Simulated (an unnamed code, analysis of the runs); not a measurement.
## From contact to tunnelling in a linear W chain

How fast does the current decay across a gap in a linear W chain?

Calculated with the unnamed code; DFT PBE, plane waves, PAW; relaxation of a chain's period, in the first sound run; inputs show where later runs differ.

### 1. Set-up

The cell holds 1 atom: 1 W. Cell: a = 7.500 Å, b = 7.500 Å, c = 3.013 Å, α = 90.0°, β = 90.0°, γ = 90.0°. Vacuum lies along a and b. The structure's axis is c.

As a file:

```cif
data_structure
_symmetry_space_group_name_H-M 'P 1'
_symmetry_Int_Tables_number 1
_cell_length_a 7.5000
_cell_length_b 7.5000
_cell_length_c 3.0132
_cell_angle_alpha 90.000
_cell_angle_beta 90.000
_cell_angle_gamma 90.000
_cell_volume 169.49
loop_
_atom_site_label
_atom_site_type_symbol
_atom_site_fract_x
_atom_site_fract_y
_atom_site_fract_z
_atom_site_occupancy
W1 W 0.50000 0.50000 0.00000 1
```

### 2. The relaxed wire

Band widths follow the bond lengths, so the chain is relaxed first. The atoms and the third cell vector are free; the box across stays fixed as vacuum. Moments are seeded so that a magnetic state can form if it lies lower. A Fermi-Dirac smearing is set since the result may be a metal. The pressure printed is a third of the stress's trace over the whole box, vacuum included; only the stress along the axis is relaxed.

Contents of input.yaml:

```yaml
crystal:
  lattice:
    - [7.5, 0.0, 0.0]
    - [0.0, 7.5, 0.0]
    - [0.0, 0.0, 3.0132]
  atoms:
    - { symbol: W, position: [0.5, 0.5, 0.0], spin: 2.0 }
magnetization:
  spin_polarized: true
kpoints:
  mp_grid: { grid: [1, 1, 27] }
scf:
  occupations: { method: fermi_dirac, width: 0.05 }
hamiltonian:
  xc: pbe
relax:
  cell: { fix: [a, b, alpha, beta, gamma] }
  max_steps: 60
```

On the command line:

```sh
> dft run input.yaml --threads 4 --pin off --max-ram 8192MiB --backend cpu --events-out ev --progress --plain --runs-dir out
```

The runs that follow: the perfect wire; the open system, stretch of the bond -0.2 Å, k-mesh 1×1×5; the open system, stretch of the bond 0.3 Å, k-mesh 1×1×5; conductance and thermopower from T(E); transmission, stretch of the bond 0.7 Å, k-mesh 1×1×5; the open system, stretch of the bond 1.2 Å, k-mesh 1×1×5; the open system, stretch of the bond 1.8 Å, k-mesh 1×1×5; transmission between the leads, stretch of the bond 2.5 Å, k-mesh 1×1×4; transmission, stretch of the bond 3.3 Å, k-mesh 1×1×4; transmission between the leads, stretch of the bond 4.2 Å, k-mesh 1×1×4; comparing the runs; the trend; A repeat with changed settings. Settings of the main run: stretch of the bond -0.2 Å, cutoff 420 eV, 1×1×5 k-mesh, smearing width 0.05 eV.

Q: Predict the conductance, bond stretched by -0.2 Å; conductance, bond stretched by 4.2 Å; and mean slope of −ln G over the 4 widest gaps.

The conductance falls from 5.64 G₀ to 0.0128 G₀ as the bond goes from -0.2 to 4.2 Å of stretch. The fit over the 4 widest gaps begins near contact or bends, so its slope of 1.72 per Å is a mean and no vacuum decay constant. The other bonds were kept at the relaxed length, so the jump to contact of a real chain is absent.

| Property | Result |
| --- | --- |
| conductance, bond stretched by -0.2 Å | 5.64 G₀ |
| conductance, bond stretched by 0.3 Å | 5.24 G₀ |
| conductance, bond stretched by 0.7 Å | 3.17 G₀ |
| conductance, bond stretched by 1.2 Å | 1.54 G₀ |
| conductance, bond stretched by 1.8 Å | 0.777 G₀ |
| conductance, bond stretched by 2.5 Å | 0.302 G₀ |
| conductance, bond stretched by 3.3 Å | 0.0736 G₀ |
| conductance, bond stretched by 4.2 Å | 0.0128 G₀ |
| mean slope of −ln G over the 4 widest gaps | 1.72 per Å, one decade in 1.34 Å |

Transport is coherent and elastic here: the atoms are frozen, so scattering by vibrations plays no part. Spin-orbit coupling is left out, which matters for the bands of heavy atoms. In 6 runs the program finds the step of the lead's Hamiltonian too large, so longer leads may change the transmission. A junction with open d shells ran without spin, and none was tried there; atoms at the junction may want a moment. The lead's cell of one atom keeps the chain straight and evenly spaced; a zigzag or dimerised form may lie lower.

Wall times in the study that this comes from, which may hold more runs than are used here (unnamed code, W, cutoff 420 eV), all on 4 threads of Arm Neoverse V1, shared host:

| run | level | atoms | k-mesh | runs | wall time |
| --- | --- | --- | --- | --- | --- |
| cell relaxation | PBE, spin-polarised | 1 | 1×1×27 | 1 | 13 s |
| SCF and transmission | PBE | 1 | 1×1×35 | 1 | 9 s |
| SCF, transmission and DOS | PBE | 12 | 1×1×5 | 5 | 43 to 59 s each |
| SCF, transmission and DOS | PBE | 12 | 1×1×4 | 3 | 61 to 63 s each |
| SCF, transmission and DOS (altered settings) | LDA | 12 | 1×1×5 | 1 | 57 s |
| SCF, transmission and DOS (altered settings) | PBE | 12 | 1×1×5 | 1 | 49 s |

[Logs are printed without paths, hosts, clocks, repeated set-up lines and the standing remarks that a program may print on its own settings, such as how far it seeks lower states.]

[Hosts, paths, dates, database ids (printed as entryN), source tags and the programs' standing remarks are cut or masked in the printed files.]
